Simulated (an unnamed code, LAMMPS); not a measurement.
# Ga2O3 with crystalline order left by the classical run (115 atoms): a short ab initio trajectory, part 3 of 3

Aim: follow Ga2O3 with crystalline order left by the classical run (115 atoms) for a short time with forces from DFT, then look at structure and electrons in the last frame.

unnamed code; Kohn-Sham DFT, PBE, PAW (set soft_2), plane waves.

The cell: 46 Ga and 69 O. The quench rate of 10 K/ps is orders of magnitude faster than experiment. The network of bonds at the start is that of the classical potential that made the cell. The Brillouin zone is sampled at Γ only, in a cell whose shortest periodic width is 11 Å.

So far. Step 4 (Dynamics started at 300 K): Over the second half of 132 fs the temperature averages 392 K, rising from about 372 to 408 K (means over the first and last quarter of that half). The conserved energy stays within 0.022 meV/atom, peak to peak. From first frame to last O has the largest mean square displacement, 0.077 Å² at the end; the farthest move is 0.59 Å. The mean temperature of 392 K lies well off the 300 K of the input: without a thermostat, the energy that the start releases heats the cell.

**6. Single point at the last frame**

The last frame is solved again with fuller output, to read the electronic structure of a thermally displaced geometry.

Input file input.yaml:

```yaml
crystal:
  lattice:
    - [10.5553, 0.0, 0.0]
    - [0.0, 10.5553, 0.0]
    - [0.0, 0.0, 10.5553]
  atoms:
    - { symbol: Ga, position: [0.51442, 0.26042, 0.72445] }
    - { symbol: Ga, position: [0.51141, 0.61457, 0.1087] }
    - { symbol: Ga, position: [0.38169, 0.80512, 0.50639] }
    - { symbol: Ga, position: [0.70995, 0.1464, 0.5509] }
    - { symbol: Ga, position: [0.83739, 0.00116, 0.17218] }
    - { symbol: Ga, position: [0.56675, 0.63368, 0.36816] }
    - { symbol: Ga, position: [0.76197, 0.46059, 0.5237] }
    - { symbol: Ga, position: [0.65697, 0.45515, 0.95137] }
    - { symbol: Ga, position: [0.67477, 0.97784, 0.75559] }
    - { symbol: Ga, position: [0.21855, 0.30131, 0.7396] }
    - { symbol: Ga, position: [0.215, 0.24147, 0.45262] }
    - { symbol: Ga, position: [0.39193, 0.05268, 0.61242] }
    - { symbol: Ga, position: [0.91979, 0.85224, 0.95576] }
    - { symbol: Ga, position: [0.39939, 0.79462, 0.82473] }
    - { symbol: Ga, position: [0.17227, 0.23249, 0.16544] }
    - { symbol: Ga, position: [0.11071, 0.73486, 0.5318] }
    - { symbol: Ga, position: [0.04651, 0.47737, 0.60033] }
    - { symbol: Ga, position: [0.13751, 0.69301, 0.12775] }
    - { symbol: Ga, position: [0.20355, 0.92164, 0.0088] }
    - { symbol: Ga, position: [0.33467, 0.16208, 0.93116] }
    - { symbol: Ga, position: [0.27666, 0.93392, 0.30402] }
    - { symbol: Ga, position: [0.00157, 0.13321, 0.62571] }
    - { symbol: Ga, position: [0.42904, 0.1085, 0.33853] }
    - { symbol: Ga, position: [0.87462, 0.29493, 0.07902] }
    - { symbol: Ga, position: [0.46399, 0.34575, 0.13503] }
    - { symbol: Ga, position: [0.86184, 0.81972, 0.61785] }
    - { symbol: Ga, position: [0.28778, 0.48444, 0.9892] }
    - { symbol: Ga, position: [0.51442, 0.93439, 0.06384] }
    - { symbol: Ga, position: [0.68135, 0.74455, 0.91215] }
    - { symbol: Ga, position: [0.83632, 0.26739, 0.7903] }
    - { symbol: Ga, position: [0.11374, 0.65073, 0.83891] }
    - { symbol: Ga, position: [0.76397, 0.7435, 0.20434] }
    - { symbol: Ga, position: [0.03085, 0.12541, 0.93834] }
    - { symbol: Ga, position: [0.92055, 0.55364, 0.04545] }
    - { symbol: Ga, position: [0.65129, 0.17029, 0.98312] }
    - { symbol: Ga, position: [0.30553, 0.53398, 0.63302] }
    - { symbol: Ga, position: [0.47633, 0.35977, 0.47763] }
    - { symbol: Ga, position: [0.95632, 0.61248, 0.34587] }
    - { symbol: Ga, position: [0.93202, 0.2856, 0.35977] }
    - { symbol: Ga, position: [0.72826, 0.46306, 0.23082] }
    - { symbol: Ga, position: [0.28701, 0.53985, 0.29827] }
    - { symbol: Ga, position: [0.83126, 0.55781, 0.77106] }
    - { symbol: Ga, position: [0.59736, 0.67444, 0.63271] }
    - { symbol: Ga, position: [0.66292, 0.91561, 0.41612] }
    - { symbol: Ga, position: [0.67919, 0.19752, 0.26975] }
    - { symbol: Ga, position: [0.15742, 0.94162, 0.69778] }
    - { symbol: O, position: [0.21116, 0.09972, 0.042] }
    - { symbol: O, position: [0.34535, 0.89889, 0.67948] }
    - { symbol: O, position: [0.53805, 0.48875, 0.25208] }
    - { symbol: O, position: [0.8447, 0.4019, 0.66879] }
    - { symbol: O, position: [0.79036, 0.11784, 0.71419] }
    - { symbol: O, position: [0.73968, 0.94441, 0.56984] }
    - { symbol: O, position: [0.95068, 0.75021, 0.45438] }
    - { symbol: O, position: [0.38847, 0.66647, 0.37225] }
    - { symbol: O, position: [0.81655, 0.8605, 0.79343] }
    - { symbol: O, position: [0.59107, 0.76382, 0.23935] }
    - { symbol: O, position: [0.57421, 0.80145, 0.76618] }
    - { symbol: O, position: [0.76073, 0.59412, 0.33733] }
    - { symbol: O, position: [0.99003, 0.94425, 0.63347] }
    - { symbol: O, position: [0.67184, 0.07567, 0.12912] }
    - { symbol: O, position: [0.75874, 0.83884, 0.056] }
    - { symbol: O, position: [0.1274, 0.00659, 0.84982] }
    - { symbol: O, position: [0.90268, 0.43547, 0.18474] }
    - { symbol: O, position: [0.8072, 0.90216, 0.31009] }
    - { symbol: O, position: [0.17039, 0.57448, 0.51397] }
    - { symbol: O, position: [0.32579, 0.60699, 0.12133] }
    - { symbol: O, position: [0.47942, 0.46488, 0.99012] }
    - { symbol: O, position: [0.506, 0.26289, 0.2839] }
    - { symbol: O, position: [0.18266, 0.86337, 0.17609] }
    - { symbol: O, position: [0.4088, 0.66873, 0.62871] }
    - { symbol: O, position: [0.86237, 0.17675, 0.22428] }
    - { symbol: O, position: [0.84494, 0.42876, 0.9167] }
    - { symbol: O, position: [0.12252, 0.59181, 0.28251] }
    - { symbol: O, position: [0.68319, 0.31837, 0.09474] }
    - { symbol: O, position: [0.08677, 0.78558, 0.96685] }
    - { symbol: O, position: [0.84281, 0.17489, 0.94534] }
    - { symbol: O, position: [0.62185, 0.30534, 0.56348] }
    - { symbol: O, position: [0.4286, 0.99061, 0.21024] }
    [... 31 atom lines left out ...]
    - { symbol: O, position: [0.99183, 0.60083, 0.71823] }
    - { symbol: O, position: [0.60376, 0.00761, 0.91441] }
    - { symbol: O, position: [0.18705, 0.47962, 0.7399] }
    - { symbol: O, position: [0.10234, 0.5512, 0.00463] }
    - { symbol: O, position: [0.123, 0.31461, 0.57869] }
    - { symbol: O, position: [0.411, 0.39149, 0.64982] }
kpoints:
  mp_grid: { grid: [1, 1, 1] }
hamiltonian:
  xc: pbe
scf:
  occupations: { method: fixed }
output:
  forces: true
  stress: true
  populations: true
  dos:
    method: { smearing: { sigma: 0.08 } }
    de: 0.1
    projected: { site_lists: { Ga: [Ga], O: [O] } }
  eigenvalues: true
  write_density: true
  write_potential: true
  volumetric_format: npy
```

Run with:

```bash
$ dft run input.yaml --threads 4 --pin off --max-ram 8192MiB --backend cpu --events-out ev --progress --plain --runs-dir out
```

Numbers of over 12 decimals in the logs are rounded to 6 here.

The log of the run:

```text
[...]
Crystal: 115 atoms, lattice volume = 1176.012 Å³
Basis set: ecut = 420 eV, 22983 PW (Γ), exchange–correlation on 144×144×144 points (8 copies of the dense FFT grid, shifted against one another)
Bands: 621, of which v1, the nominal top of the filled ones, is band 506 counted from 1 (505 counted from 0)
Symmetry: 1 space group operations
[...]
k-points: 1
[...]
SCF iter   1: F=—  HF=-213184.106017 eV  |F-HF|=—  |Δ(HF+E_count)|=         —  Δρ=2.77e-3  dr2=1.35e-1  ethr=1.77e-3  ⟨swp⟩=5.0  Hψ=1880  notcnv=0  defer=112
[...]
SCF iter  10: F=-213184.082068 eV  HF=-213184.082068 eV  |F-HF|=4.66e-8  |Δ(HF+E_count)|=   9.44e-8  Δρ=2.72e-6  dr2=7.91e-8  ethr=9.88e-12  ⟨swp⟩=18.0  Hψ=5306  notcnv=0
SCF 1 converged in 10 iterations: F = -213184.082068 eV  dr2 = 7.91e-8
[...]
SCF converged after 10 iterations
Free energy (F): -213184.082068 eV
[...]
Internal energy: -213184.082068 eV  (E = F + TS)
E sigma→0 (E₀):  -213184.082068 eV
Fermi energy:    9.123523 eV
[...]
--- Forces (eV/Å), atoms counted from 1 ---
  atom   1  Ga     0.81585911     0.92491858    -0.73706314
  atom   2  Ga    -0.73671481     1.58753050     0.43611911
  atom   3  Ga    -0.34666521    -2.58912643     0.20039112
  atom   4  Ga     0.78691873    -0.14529932     0.45298306
  atom   5  Ga    -1.49268917     0.80673286     0.03641844
  atom   6  Ga    -0.77985430     0.99275658     0.32083826
  atom   7  Ga    -0.40782963    -0.49928901    -0.91913360
  atom   8  Ga     0.07968187    -0.85990702    -1.29917134
  atom   9  Ga     0.22170199    -0.35561286    -0.39131445
  atom  10  Ga    -1.18966550     0.19036634    -1.03063054
  atom  11  Ga     0.13665338    -0.22875252    -0.79243608
  atom  12  Ga    -0.96503547     0.11753322    -0.91779999
  atom  13  Ga    -1.12058843    -0.43438785    -0.56182135
  atom  14  Ga    -0.20537739    -0.91421206     0.01504655
[...]
atom 114  O     -0.21677667     0.25587949     0.77204855
  atom 115  O     -0.07532460    -0.61837123     0.96324027
  max |Σ_I F_I| component: 5.21e-5 eV/Å
--- Stress (GPa, compression-positive) ---
       10.742465      -0.662977      -0.514697
       -0.662977      12.576131      -0.499997
       -0.514697      -0.499997      11.766928
  P = ⅓ Tr σ = 11.6952 GPa (116.952 kbar)
--- Band table (eV) ---
[...]
--- Löwdin populations: 115 sites ---
  site symbol       q [e]
     0     Ga     11.9517
     1     Ga     11.9901
     2     Ga     11.9760
[...]
114      O      6.6636
  spilling = 0.003220 (of n_electrons = 1012.000000)
```

The job ended after 53 s (4 threads of Arm Neoverse V1, shared host; peak memory 2.1 GiB).

Read from the output:

```yaml
free_energy: -213184.0821 eV
free_energy_per_atom: -1853.7746 eV/atom
scf_cycles: 10
pressure: 11.7 GPa
r_m_s_force_component: 0.7098 eV/Å
longest_force: 2.62 eV/Å
fermi_energy: 9.124 eV
spacing_of_highest_filled_and_lowest_empty_level: 1.599 eV
spilling_of_the_projection: 0.00322
```

Neighbours are counted within 2.50 Å (O-Ga), cutoffs set anew for this text.

Length of the force by element and coordination:

```csv
element,coordination,atoms,mean length of the force (eV/Å),spread,least,most
Ga,all,46,1.16,0.441,0.372,2.62
Ga,4,2,1.31,0.0474,1.26,1.36
Ga,5,13,1.20,0.335,0.697,1.70
Ga,6,29,1.15,0.502,0.372,2.62
Ga,7,2,1.00,0.121,0.88,1.12
O,all,69,1.12,0.490,0.269,2.51
O,3,22,1.23,0.494,0.398,2.08
O,4,42,1.03,0.476,0.269,2.51
O,5,3,1.40,0.355,0.921,1.76
O,6,2,1.27,0.433,0.838,1.70
```

Löwdin charges by element and coordination (they lack the spilled electrons, 0.028 e an atom on average):

```csv
element,coordination,atoms,mean charge (e),spread,least,most
Ga,all,46,1.03,0.0224,0.972,1.08
Ga,4,2,1.04,0.0339,1.00,1.07
Ga,5,13,1.04,0.0201,1.01,1.08
Ga,6,29,1.02,0.0179,0.972,1.05
Ga,7,2,1.03,0.0099,1.02,1.04
O,all,69,-0.638,0.0157,-0.679,-0.593
O,3,22,-0.645,0.0134,-0.679,-0.623
O,4,42,-0.632,0.0151,-0.678,-0.593
O,5,3,-0.650,0.0037,-0.654,-0.645
O,6,2,-0.653,0.0029,-0.656,-0.650
```

Density of states as counts of states in windows of 1 eV (from the Fermi level), total and the larger projections:

```csv
from (eV),to (eV),total,O p,Ga s,Ga p
-10,-8,0.0,0.0,0.0,0.0
-8,-7,24.4,14.7,7.0,1.3
-7,-6,35.6,22.0,8.3,2.7
-6,-5,40.4,27.1,4.8,5.4
-5,-4,51.5,38.0,2.7,7.8
-4,-3,59.5,47.6,1.4,7.5
-3,-2,69.7,60.4,0.7,5.7
-2,-1,87.4,81.0,0.5,2.6
-1,0,44.8,42.7,0.2,0.6
0,1,0.7,0.7,0.0,0.0
1,2,2.0,0.1,1.2,0.0
2,3,0.0,0.0,0.0,0.0
3,4,3.9,1.2,1.4,0.6
4,5,20.4,5.8,8.2,3.2
```

The curve was stored every 0.100 eV, coarse against its broadening of 0.08 eV, so these counts are rough.

With fixed occupations the program's Fermi level is the highest filled level; weight inside the gap is the broadening of levels at its edges.

Between -20 and -10 eV lie 598 more states.

The levels nearest the highest filled one (over half full), pooled over k-points and spins:

```csv
level less the highest filled one (eV),occupation
-0.435,2
-0.395,2
-0.293,2
-0.237,2
-0.0799,2
0,2
1.60,0
3.91,0
3.96,0
4.11,0
4.20,0
4.27,0
```

Electrostatic potential energy in the ac plane at fractional y = 0.181, with atoms of Ga and O within 0.2 Å of it. With pseudopotentials it is smooth inside the atoms' cores, unlike the true potential.

Ten even steps from '0' (-28 eV) to '9' (14 eV), each cell a mean:
```
445799984333677885344367101686
434799974333489997444587100685
556899985334689999877899646887
888999987667899999999999888998
447999998623798889999998767898
226999998200387668999997667896
568999999411586557999986578887
457999999978887678999998899875
346899999999988889987678999853
347999999999999999864346899864
678999899985699999853335774476
999987668820059999864346720038
999975446720059999987668830059
999975446875689999999899997789
999987678987667899988899999888
999999889986546899765578999888
999999889987656888533347988899
999988889998888898434347611499
999755579999999998643357300289
998533468999999999877789732699
998644468999999999999999998999
999876789999964699888999998999
999998889999700068645689998999
777899987656710166343478867998
```
Columns run along a (10.6 Å; values clipped at the 3rd and 97th percentile), rows up along c (10.6 Å). Atoms in or near the plane, at fractional coordinates: Ga at (0.33, 0.93), Ga at (0.65, 0.98), Ga at (0.68, 0.27), O at (0.86, 0.22), O at (0.84, 0.95), O at (0.35, 0.75), O at (0.38, 0.49), O at (0.48, 0.04), O at (0.89, 0.50).

Valence density in the ac plane at fractional y = 0.181, with atoms of Ga and O within 0.2 Å of it. It is the smooth field of the valence electrons, not physical close to the nuclei.

Values in e/Å³, 13 rows by 16 columns, each cell a mean:
```
 2  1  0  0  2 13  2  1  0  1 13  2  1  5  2  0
 1  0  0  0  1  4  1  0  0  0  0  0  0  1  1  0
 2  1  0  0  1  3  2  0  0  0  0  0  0  0  0  1
 2  1  0  0  1  3  2  0  1  0  0  0  1  1  0  1
 2  0  0  0  0  0  0  0  0  0  0  0  1  0  0  1
 1  0  0  0  0  1  1  0  0  0  1  6  1  1  1  1
 0  0  0  1  0  2  5  1  0  0  0  2  1  2  5  1
 0  0  0  1  0  1  1  0  0  0  0  0  0  0  1  0
 0  0  0  1  1  0  1  1  0  0  1  1  0  0  0  0
 0  0  0  0  0  0  0  0  0  0  9 10  1  3  3  0
 0  0  2  1  0  0  0  0  0  0  1  1  0  3  2  0
 0  0  1  1  0  0  0  1  1  0  0  0  0  0  0  0
 1  0  0  1  0  0  1  5  3  1  7  1  0  1  0  0
```
Columns run along a (10.6 Å), rows up along c (10.6 Å). Atoms in or near the plane, at fractional coordinates: Ga at (0.33, 0.93), Ga at (0.65, 0.98), Ga at (0.68, 0.27), O at (0.86, 0.22), O at (0.84, 0.95), O at (0.35, 0.75), O at (0.38, 0.49), O at (0.48, 0.04), O at (0.89, 0.50).

Mean Löwdin charges: Ga +1.03, O -0.64 e (they miss 0.32 % of the electrons, so they add up to more than the cell's charge). The largest share in the top eV of filled states is O p (96 % of the projected weight), and in the lowest eV of empty states Ga s (59 % of the projected weight).

The surroundings of Ga36, which has 4 bonded neighbours where the commonest count for Ga is 6, nearest first, numbered as they follow in the input and with coordinates relative to it.

```csv
atom,x,y,z,distance (Å),bonds,Löwdin charge (e),Fx,Fy,Fz (eV/Å)
Ga36,0.00,0.00,0.00,0.00,4,1.07,0.83,0.42,-0.99
O112,-1.25,-0.57,1.13,1.78,4,-0.65,-1.28,-0.54,0.69
O70,1.09,1.42,-0.05,1.79,4,-0.63,0.98,0.63,0.48
O115,1.11,-1.50,0.18,1.88,4,-0.66,-0.08,-0.62,0.96
O65,-1.43,0.43,-1.26,1.95,3,-0.64,0.37,0.20,0.44
O103,0.16,-1.24,-2.25,2.57,3,-0.64,0.12,-0.69,-0.47
O100,-0.12,1.18,2.51,2.78,3,-0.66,1.09,0.70,0.31
Ga17,-2.73,-0.60,-0.35,2.82,6,1.04,0.01,-0.80,0.16
Ga10,-0.92,-2.46,1.12,2.85,6,1.05,-1.19,0.19,-1.03
```

The column of bonds counts only the pairs O-Ga within 2.50 Å; other neighbours, such as metal atoms beside each other in a compound, aren't counted, and periodic images can show an atom twice.

**7. Outcome**

* mean temperature, second half: 391.7 K
* temperature swing, second half: 18.95 K
* slope of the conserved energy against time, by least squares: -0.0231 meV/atom/ps
* free energy per atom: -1853.7746 eV/atom
* pressure: 11.7 GPa
* r.m.s. force component: 0.7098 eV/Å
* gap (highest filled to lowest empty level): 1.599 eV
* wall time of the 3 DFT runs: 38 min

What this shows: Over the second half of 132 fs the temperature averages 392 K, rising from about 372 to 408 K (means over the first and last quarter of that half). The conserved energy stays within 0.022 meV/atom, peak to peak. The mean temperature of 392 K lies well off the 300 K of the input: without a thermostat, the energy that the start releases heats the cell. The count of bonds goes from 267 in the first frame to 261 in the last, by one set of cutoffs: 10 pairs passed out of them and 4 came within. The run spans 0.13 ps, too short for its means to be equilibrium values. Counting bonds as in the table, 63 % of Ga atoms have 6 and 61 % of O atoms have 4 bonded neighbours. 0 % of the oxygens bridge two formers (Ga) and 0 % are non-bridging; 32 % join three; 61 % join four; 4 % join five.

The highest filled and lowest empty levels differ by 1.60 eV (at Γ alone); a semilocal functional tends to put such gaps too low. In a disordered cell it changes from sample to sample, and tail or defect levels can set it.

**Limits.** The starting topology of bonds comes from the classical model; in DFT 10 of its 267 bonded pairs passed out of the cutoffs and 4 came within them. The pressure of 12 GPa is that of one thermal frame at a volume set beforehand, without the kinetic term.

Calculation beside experiment:

```csv
quantity,measured,this cell,difference,method of the measurement
optical gap,4.98 eV,1.60 eV,-3.38 eV,"UV-vis transmittance, Tauc plot"
```

The network comes from the model that made the cell; in DFT 10 of its 267 bonded pairs passed out of the cutoffs and 4 came within them. An optical gap and a spacing of Kohn–Sham levels are different quantities.

[Logs are printed without paths, hosts, clocks, repeated set-up lines and the standing remarks that a program may print on its own settings, such as how far it seeks lower states.]

[Hosts, paths, dates, database ids (printed as entryN), source tags and the programs' standing remarks are cut or masked in the printed files.]
